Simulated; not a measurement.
## CaMg2SbAs (built on the sites of a database entry of CaMg2As2): heat capacity C_V against temperature, fitted and tested on a withheld row

System: CaMg2SbAs (built on the sites of a database entry of CaMg2As2), 1 Ca, 2 Mg, 1 Sb and 1 As in the cell, space group P3m1. Cell as run: a = 4.489, b = 4.489, c = 7.248 Å, angles 90.0, 90.0, 120.0°, 5 atoms. From the study “Lattice dynamics of CaMg2SbAs (built on the sites of a database entry of CaMg2As2)”.

Method: DFT PBEsol, scalar-relativistic, plane waves, PAW. Settings shared by all rows: cutoff 420 eV, 6×6×4 k-mesh, 3×3×2 q-mesh, fixed occupations. The program's warnings: phonon interpolation lacks quadrupole term. Without the field, the optical modes at Γ span 93 to 261 cm⁻¹. With the macroscopic field of the longitudinal modes the top of the zone-centre spectrum lies at 275 cm⁻¹, against 261 cm⁻¹ without it. Spin-orbit coupling is left out, which can matter for the heavy elements here. The starting cell was built on a prototype and not taken from a measurement, so the phase need not exist. These are harmonic frequencies at zero temperature: anharmonic shifts, linewidths and thermal expansion are left out.

Harmonic thermodynamic functions per atom, from the density of states. Interpolated from a 3×3×2 q mesh.

The table, with one value held back:

```
temperature (K)  heat capacity C_V (J/mol-atom/K)
              0                              0.00
             50                              7.25
            100                             15.76
            200                             21.81
            300                                 ?
            400                             24.08
            500                             24.39
            600                             24.55
            700                             24.66
            800                             24.72
            900                             24.77
           1000                             24.80
```

**Question.** Choose a law, fit it, and give the withheld heat capacity C_V (temperature = 300 K).

**Law.** At high temperature the harmonic heat capacity approaches 3R as C_V = 3R (1 − Θ²/20T² + b/T⁴), a parabola in 1/T², with Θ the second-moment Debye temperature. Only rows above 0.85 × 3R are used. In symbols, C_V = c0 + c1 w + c2 w², w = 10⁴/T², with heat capacity C_V in J/mol-atom/K.

**Fit.** Least squares on 8 rows gives c0 = 24.9427, c1 = -14.1865 and c2 = 6.6224.

```csv
temperature (K),w,computed,fit,computed − fit
200,0.25,21.81,21.810,0.000
400,0.0625,24.08,24.082,-0.002
500,0.04,24.39,24.386,0.004
600,0.027778,24.55,24.554,-0.004
700,0.020408,24.66,24.656,0.004
800,0.015625,24.72,24.723,-0.003
900,0.012346,24.77,24.769,0.001
1000,0.01,24.80,24.801,-0.001
```

The intercept, 24.94, stands against 3R = 24.94 J/(mol K). From the linear term, Θ = √(−20 × 10⁴ c1 / c0) = 337 K.

**Prediction.** At temperature = 300 K, w = 0.11111, so the law predicts 23.448 J/mol-atom/K. The computed value is 23.45 J/mol-atom/K, within one unit of its last digit of the prediction. The row lies between fitted rows, so this is an interpolation. The miss is of the size of the rounding of the printed values.

Measured cost: 3.4 min on 8 threads of Intel Xeon Platinum 8581C at 2.30GHz (Emerald Rapids), shared host (DFPT phonons, PBEsol, CaMg2SbAs, 5 atoms, k-mesh 6×6×4, cutoff 420 eV, q-mesh 3×3×2).

[Logs are printed without paths, hosts, clocks, repeated set-up lines and the standing remarks that a program may print on its own settings, such as how far it seeks lower states.]

[Hosts, paths, dates, database ids (printed as entryN), source tags and the programs' standing remarks are cut or masked in the printed files.]
